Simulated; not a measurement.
# 2H-LaBr2 monolayer in a perpendicular field

What dipole does a perpendicular field induce in the 2H-LaBr2 monolayer, and does the gap follow? A positive field points along +c.

Calculated with an electronic-structure code; plane-wave DFT, PBE-D3(BJ), built-in PAW.

Most raw output is cut from this account.

## Step 1: The structure

The cell holds 3 atoms: 2 Br and 1 La. Cell: a = 4.191 Å, b = 4.191 Å, c = 39.247 Å, α = 90.0°, β = 90.0°, γ = 120.0°. Vacuum lies along c.

## Step 2: Relaxing the slab

The starting cell is a guess, so the in-plane lattice and the atoms are relaxed first, with the slab cut off from its images along the normal.

The input, input.yaml:

```yaml
crystal:
  lattice:
    - [4.191132, 0.0, 0.0]
    - [-2.095566, 3.6296267826, 0.0]
    - [0.0, 0.0, 39.2466065332]
  atoms:
    - { symbol: Br, position: [0.3333333333, 0.6666666667, 0.4471724195] }
    - { symbol: La, position: [0.0, 0.0, 0.5], spin: 1.0 }
    - { symbol: Br, position: [0.3333333333, 0.6666666667, 0.5528275805] }
  periodic: [true, true, false]
magnetization:
  spin_polarized: true
kpoints:
  mp_grid: { grid: [12, 12, 1] }
hamiltonian:
  xc: pbe
  dispersion: d3bj
scf:
  occupations: { method: fermi_dirac, width: 0.05 }
  convergence: { dr2_threshold: 1.0e-09 }
relax:
  f_tol: 0.004
  max_steps: 90
  cell: {}
output:
  write_potential: true
  write_density: true
  volumetric_format: npy
```

Started as:

```console
dft run input.yaml --threads 2 --pin off --max-ram 3072MiB --backend cpu --events-out ev --progress --plain --runs-dir out
```

It took 2.5 min on 2 threads of Arm Neoverse V1, shared host; peak memory 0.91 GiB; 4.8 min of CPU time.

Step by step:

```tsv
step	energy less that of the first step (eV)	largest force component (eV/Å)	volume (Å³)
1	0.0000	0.8322	597.03
2	-0.1724	0.0807	590.35
3	-0.1839	0.0091	580.42
4	-0.1894	0.0064	565.95
5	-0.1894	0.0004	566.70
6*	-0.1891	0.0004	566.70
```

Relaxation steps marked * repeat the geometry before them on a plane-wave basis chosen anew for their cell, so energy and pressure can jump there.

The run keeps the 12 symmetry operations that it works with, so distortions that break them were not tested.

```tsv
cell as run	before	after	change
a (Å)	4.191	4.083	-2.6 %
b (Å)	4.191	4.083	-2.6 %
```

The atoms that moved most (Å, along periodic axes as changes of fractional coordinates times the final cell, across vacuum about the mean position):

```tsv
atom	dx	dy	dz	length
Br1	0.000	0.000	0.142	0.142
Br3	0.000	0.000	-0.142	0.142
```

The relaxed structure:

```cif
data_structure
_symmetry_space_group_name_H-M 'P 1'
_symmetry_Int_Tables_number 1
_cell_length_a 4.0833
_cell_length_b 4.0833
_cell_length_c 39.2466
_cell_angle_alpha 90.000
_cell_angle_beta 90.000
_cell_angle_gamma 120.000
_cell_volume 566.70
loop_
_atom_site_label
_atom_site_type_symbol
_atom_site_fract_x
_atom_site_fract_y
_atom_site_fract_z
_atom_site_occupancy
Br1 Br 0.33333 0.66667 0.45079 1
La2 La 0.00000 0.00000 0.50000 1
Br3 Br 0.33333 0.66667 0.54921 1
```

This step gave:

* energy at zero smearing: -11822.4878 eV
* total moment: 0.9995 μB
* site moments: 0.01613, 0.3555, 0.01613 μB

Site moment by atom:

```tsv
atom	site moment (μB)
Br1	0.016
La2	0.356
Br3	0.016
```

The lattice constant a goes from 4.191 to 4.083 Å.

## Step 3: Single point, field 0

A sawtooth potential applies the field, turning back in the middle of the vacuum. With the dipole correction the typed value is the field outside the slab. The induced dipole is small, so the SCF threshold is tight.

The cell differs from the one that the last finished run ended in (c 39.247 → 21.863 Å).

The input, input.yaml:

```yaml
crystal:
  lattice:
    - [4.0832854547, 0.0, 0.0]
    - [-2.0416427273, 3.5362289346, 0.0]
    - [0.0, 0.0, 21.862979891]
  atoms:
    - { symbol: Br, position: [0.3333333333, 0.6666666667, 0.4116547719], spin: 0.02 }
    - { symbol: La, position: [0.0, 0.0, 0.5], spin: 0.36 }
    - { symbol: Br, position: [0.3333333333, 0.6666666667, 0.5883452281], spin: 0.02 }
magnetization:
  spin_polarized: true
kpoints:
  mp_grid: { grid: [12, 12, 1] }
  band_path:
    path: [[0, 0, 0], [0.5, 0, 0], [0.33333333, 0.33333333, 0], [0, 0, 0]]
    npoints: 16
hamiltonian:
  xc: pbe
  dispersion: d3bj
scf:
  occupations: { method: fermi_dirac, width: 0.02585 }
  convergence: { dr2_threshold: 1.0e-10 }
efield:
  axis: 3
  dipole_correction: true
  ramp_position: 0.97
  ramp_width: 0.06
  amplitude: 0
output:
  dos: { projected: true, e_range: [-6, 5] }
  write_potential: true
  write_density: true
  volumetric_format: npy
  elf: true
```

It took 28 s on 2 threads; peak memory 0.66 GiB.

This step gave:

```yaml
total_moment: 1.0000 μB
site_moments: 0.01614, 0.3557, 0.01614 μB
dipole_along_the_normal: -4.36e-9 e·Å
gap_along_the_path: 0.5732 eV
ionisation_energy_upper_face: 4.131 eV
electron_affinity_upper_face: 3.557 eV
gap_the_smaller_of_path_and_mesh: 0.5732 eV
```

Running mean over a fixed 2.8 Å (it still follows the layers) of the planar mean; the ramp of the sawtooth is left out. Table of electron's electrostatic potential energy less the Fermi level by z:

z (Å), electron's electrostatic potential energy less the Fermi level (eV) and a bar from the least value:
```
      3.0       3.87 ##############################
      3.5       3.87 ##############################
      4.0       3.87 ##############################
      4.5       3.87 ##############################
      5.0       3.87 ##############################
      5.5       3.86 ##############################
      6.0       3.84 ##############################
      6.5       3.74 ##############################
      7.0       3.24 ############################
      7.5       1.51 ########################
      8.0      -0.71 ##################
      8.5      -2.25 ##############
      9.0      -3.91 ##########
      9.5      -6.24 ####
     10.0      -7.81 
     10.5      -7.57 #
     11.0      -7.04 ##
     11.5      -7.80 
     12.0      -7.55 #
     12.5      -5.60 ######
     13.0      -3.36 ###########
     13.5      -1.90 ###############
     14.0      -0.14 ####################
     14.5       2.09 #########################
     15.0       3.47 #############################
     15.5       3.79 ##############################
     16.0       3.85 ##############################
     16.5       3.87 ##############################
     17.0       3.87 ##############################
     17.5       3.87 ##############################
     18.0       3.87 ##############################
     18.5       3.87 ##############################
```

The density of states has structure finer than the step of the table below, so its rows give means over 0.2 eV, whole bins alone (the curve runs from -6 to 0.7 eV). Peaks (eV: height): total -5.28: 11.1, -5.20: 11.1, -4.87: 11.9, -4.81: 13.3, -4.57: 18.1, -4.13: 17.0, -4.07: 22.0; up -5.45: 5.75, -5.28: 7.91, -4.90: 6.77, -4.62: 9.58, -4.13: 11.7, -3.96: 4.98, -0.65: 8.08; down -5.20: 8.49, -4.81: 12.2, -4.57: 12.9, -4.07: 16.8, -3.93: 6.57, 0.42: 5.18.

Table of density of states by energy, zero at the Fermi level of the run, which the smearing sets inside the gap; means over each step; values in states/eV a cell:

```tsv
energy (eV)	total	up	down
-5.8	0.0313	0.0313	0
-5.6	1.83	1.46	0.364
-5.4	6.27	3.58	2.69
-5.2	7.23	2.87	4.36
-5.0	5.59	3.67	1.92
-4.8	6.64	2.24	4.40
-4.6	8.63	4.55	4.08
-4.4	4.80	2.37	2.43
-4.2	11.6	6.92	4.67
-4.0	9.17	2.97	6.19
-3.8	0	0	0
-3.6	0	0	0
-3.4	0	0	0
-3.2	0	0	0
-3.0	0	0	0
-2.8	0	0	0
-2.6	0	0	0
-2.4	0	0	0
-2.2	0	0	0
-2.0	0	0	0
-1.8	0	0	0
-1.6	0	0	0
-1.4	0	0	0
-1.2	0	0	0
-1.0	0	0	0
-0.8	0.146	0.146	0
-0.6	3.78	3.78	0
-0.4	1.33	1.33	0
-0.2	0.0348	0.0348	0
0.0	0	0	0
0.2	0.00867	0	0.00867
0.4	3.20	0	3.20
0.6	1.86	0.317	1.55
```

Projected DOS per atom over height of the atomic layer and energy from the Fermi level. Layers: Br La Br from below.

Ten even steps from '_' (0.00 states/eV) to '@' (3.77 states/eV), each cell a mean:
```
__++__
__--__
______
__..__
__**__
______
______
______
______
______
______
______
______
______
______
@@..@@
%%..%%
%%::%%
##::##
##--##
--..--
______
```
Columns: height of the atomic layer (Å) from 9 to 12.9; rows upwards: energy from the Fermi level (eV) from -5.96 to 0.7.

Projected DOS per atom, spin up over height of the atomic layer and energy from the Fermi level. Layers: Br La Br from below.

Values in states/eV, 22 rows by 3 columns, each cell a mean:
```
0.01 0.57 0.01
0.00 0.00 0.00
0.00 0.00 0.00
0.03 0.56 0.03
0.12 2.29 0.12
0.00 0.00 0.00
0.00 0.00 0.00
0.00 0.00 0.00
0.00 0.00 0.00
0.00 0.00 0.00
0.00 0.00 0.00
0.00 0.00 0.00
0.00 0.00 0.00
0.00 0.00 0.00
0.00 0.00 0.00
1.65 0.22 1.65
1.80 0.34 1.80
1.48 0.44 1.48
1.51 0.57 1.51
1.18 0.57 1.18
0.79 0.47 0.79
0.02 0.01 0.02
```
Columns: height of the atomic layer (Å) from 9 to 12.9; rows upwards: energy from the Fermi level (eV) from -5.96 to 0.7.

Projected DOS per atom, spin down over height of the atomic layer and energy from the Fermi level. Layers: Br La Br from below.

Values in states/eV, 22 rows by 3 columns, each cell a mean:
```
0.05 1.59 0.05
0.06 1.35 0.06
0.00 0.00 0.00
0.00 0.00 0.00
0.00 0.00 0.00
0.00 0.00 0.00
0.00 0.00 0.00
0.00 0.00 0.00
0.00 0.00 0.00
0.00 0.00 0.00
0.00 0.00 0.00
0.00 0.00 0.00
0.00 0.00 0.00
0.00 0.00 0.00
0.02 0.00 0.02
2.13 0.30 2.13
1.50 0.28 1.50
1.58 0.45 1.58
1.41 0.48 1.41
1.49 0.69 1.49
0.42 0.21 0.42
0.00 0.00 0.00
```
Columns: height of the atomic layer (Å) from 9 to 12.9; rows upwards: energy from the Fermi level (eV) from -5.96 to 0.7.

Deep bands are left out, so band numbers here count from the lowest band kept and differ from the log's. The electronic bands at the labelled points (eV, zero at the Fermi level of the run, which the smearing sets inside the gap; # counts the bands kept):

```tsv
point	up #7	up #8	up #9	up #10	down #7	down #8	down #9	down #10
Γ	-0.43	0.62	0.94	0.94	0.64	0.86	1.14	1.14
halfway	-0.64	0.78	0.84	0.95	0.42	0.97	1.07	1.08
M	-0.66	0.82	0.84	0.86	0.31	0.98	1.05	1.06
halfway	-0.50	0.78	0.87	0.89	0.51	1.02	1.03	1.04
K	-0.26	0.67	0.87	0.95	0.80	0.94	1.03	1.06
halfway	-0.65	0.78	0.84	0.93	0.42	0.98	1.06	1.07
Γ	-0.43	0.62	0.94	0.94	0.64	0.86	1.14	1.14
```

Spin density in the ca plane at fractional y = 0.667, with atoms of Br within 0.2 Å of it.

Ten even steps from '0' (-0.002 e/Å³) to '9' (0.075 e/Å³), each cell a mean:
```
00000000000000000000001368520000000000000000
00000000000000000000001389520000000000000000
00000000000000000000001378520000000000000000
00000000000000000000001245310000000000000000
00000000000000000000000122210000000000000000
00000000000000000000000011000000000000000000
00000000000000000000000000000000000000000000
00000000000000000000000000000000000000000000
00000000000000000000000001000000000000000000
00000000000000000000000122100000000000000000
00000000000000000000001244310000000000000000
```
Columns run along c (16.0 Å, from fractional 0.09 to 0.82 of the cell), rows up along a (4.1 Å). Atoms in or near the plane, at fractional coordinates: Br at (0.41, 0.33), Br at (0.59, 0.33).

ELF in the ca plane at fractional y = 0.667, with atoms of Br within 0.2 Å of it. It is the smooth field of the valence electrons, not physical close to the nuclei.

Ten even steps from '0' (0.00) to '9' (0.89), each cell a mean:
```
00000000000000000123210245310232210000000000
00000000000000000000000267410000000000000000
00000000000000000122210256310122100000000000
00000000000000013577752122113677642100000000
00000000000000146899986210147999975210000000
00000000000001258997798510379868997410000000
00000000000001368970169721488303998520000000
00000000000001369960069721488202998520000000
00000000000001358996698510379757997410000000
00000000000000246899996200148999985310000000
00000000000000024678862112114788753100000000
```
Columns run along c (16.0 Å, from fractional 0.09 to 0.82 of the cell), rows up along a (4.1 Å). Atoms in or near the plane, at fractional coordinates: Br at (0.41, 0.33), Br at (0.59, 0.33).

Electrostatic potential energy in the ca plane at fractional y = 0.667, with atoms of Br within 0.2 Å of it. With pseudopotentials it is smooth inside the atoms' cores, unlike the true potential.

Ten even steps from '0' (-63 eV) to '9' (4 eV), each cell a mean:
```
99999999999999999999999888889999999999999999
99999999999999999999999877889999999999999999
99999999999999999999999888889999999999999999
99999999999999999999999888899999999999999999
99999999999999999987789999998878999999999999
99999999999999999851158999997312799999999999
99999999999999999710017999984000489999999999
99999999999999999710017999984000489999999999
99999999999999999840148999996202699999999999
99999999999999999987789999998767999999999999
99999999999999999999999988899999999999999999
```
Columns run along c (16.0 Å, from fractional 0.09 to 0.82 of the cell; values clipped at the 3rd and 97th percentile), rows up along a (4.1 Å). Atoms in or near the plane, at fractional coordinates: Br at (0.41, 0.33), Br at (0.59, 0.33).

The gap is 0.57 eV, with the valence edge 4.13 eV and the conduction edge 3.56 eV under the upper vacuum level. Spin-orbit coupling, left out in this run, matters for the bands of elements this heavy.

## Step 4: Single point, field 0.1 V/Å

Edit input.yaml of step 3 so:

```diff
@@ -27,5 +27,4 @@
   ramp_width: 0.06
-  amplitude: 0
+  amplitude: 0.1
 output:
-  dos: { projected: true, e_range: [-6, 5] }
   write_potential: true
@@ -33,2 +32 @@
   volumetric_format: npy
-  elf: true
```

Elapsed: 28 s, on 2 threads; peak memory 0.65 GiB; 55 s of CPU time.

The dipole is 0.0415 e·Å, and the gap 0.573 eV.

## Step 5: Single point, field -0.1 V/Å

Edit input.yaml of step 4 so:

```diff
@@ -27,3 +27,3 @@
   ramp_width: 0.06
-  amplitude: 0.1
+  amplitude: -0.1
 output:
```

Elapsed: 29 s, on 2 threads; peak memory 0.65 GiB.

The dipole is -0.0415 e·Å, and the gap 0.573 eV.

## Step 6: Response, atoms held

This step: plane-wave DFT, PBE-D3(BJ), built-in PAW; response to a field along the normal, atoms held.

The dipoles give the slope, and the difference of two potentials shows where the field is screened.

Numbers from this step:

```
equivalent conductor thickness p/(ε₀AE) : 5.205 Å
distance between the outer atoms        : 3.863 Å
```

Table of dipole of the cell by applied field:

```tsv
applied field (V/Å)	dipole of the cell (e·Å)
-0.1000	-0.0415
0.0000	0
0.1000	0.0415
```

The total moment stays at 1.000 μB for applied field from -0.1 to 0.1 V/Å.

Local field over the applied field, running mean. From the potentials at -0.1 and 0.1 V/Å; running mean over 2.5 Å. Local field over applied field against z:

```tsv
z (Å)	local field over applied field
4.5	0.999
5.0	0.998
5.5	0.993
6.0	0.978
6.5	0.938
7.0	0.849
7.5	0.708
8.0	0.545
8.5	0.384
9.0	0.253
9.5	0.174
10.0	0.143
10.5	0.142
11.0	0.145
11.5	0.141
12.0	0.147
12.5	0.190
13.0	0.284
13.5	0.427
14.0	0.591
14.5	0.750
15.0	0.879
15.5	0.953
16.0	0.984
16.5	0.995
17.0	0.998
17.5	1.000
```

Electrons, planar mean, per unit field. The induced electron density by z:

```tsv
z (Å)	induced electron density (e/Å³ per V/Å)
4.5	2.6e-6
5.0	8.6e-6
5.5	2.9e-5
6.0	9.3e-5
6.5	2.9e-4
7.0	8.2e-4
7.5	0.00204
8.0	0.00340
8.5	0.00218
9.0	7.9e-4
9.5	9.9e-5
10.0	-5.4e-4
10.5	4.1e-4
11.0	-2.5e-4
11.5	-6.6e-5
12.0	5.6e-4
12.5	-3.6e-4
13.0	-0.00101
13.5	-0.00276
14.0	-0.00317
14.5	-0.00163
15.0	-6.2e-4
15.5	-2.1e-4
16.0	-6.8e-5
16.5	-2.0e-5
17.0	-6.2e-6
17.5	-1.9e-6
```

By hand: between -0.1 and 0.1 V/Å the dipole changes by 0.08307 e·Å, a slope of 0.4154 e·Å²/V. A perfect conductor of thickness t has p = ε₀AEt, so t = 180.95 × 0.4154 / 14.439 = 5.21 Å (e/ε₀ = 180.95 V·Å, A in Å²).

The induced dipole is that of a conductor 5.21 Å thick.

## Step 7: What came out

```
gap without field                          : 0.573 eV
ionisation energy, upper face              : 4.13 eV
electron affinity, upper face              : 3.56 eV
equivalent conductor thickness, atoms held : 5.21 Å
```

**Reading.** The induced dipole equals that of a perfect conductor 5.21 Å thick, while the outer atoms lie 3.86 Å apart; an out-of-plane ε follows only once a thickness t is chosen, by 1 − 1/ε = 5.21 Å / t. The gap stays within 0.01 eV of 0.57 eV over the fields run, up to 0.1 V/Å in size. Semilocal functionals give gaps that are too small, and excitons are not included. The magnetic order is the one reached from the typed start; other orders were not compared. Spin-orbit coupling is left out, which matters for the bands of elements this heavy.

[Logs are printed without paths, hosts, clocks, repeated set-up lines and the standing remarks that a program may print on its own settings, such as how far it seeks lower states.]

[Hosts, paths, dates, database ids (printed as entryN), source tags and the programs' standing remarks are cut or masked in the printed files.]

[Maps of the electrostatic potential energy from the program leave out the sawtooth potential of an applied field or a dipole correction, so their vacuum need not be flat; planar profiles and work functions include it.]
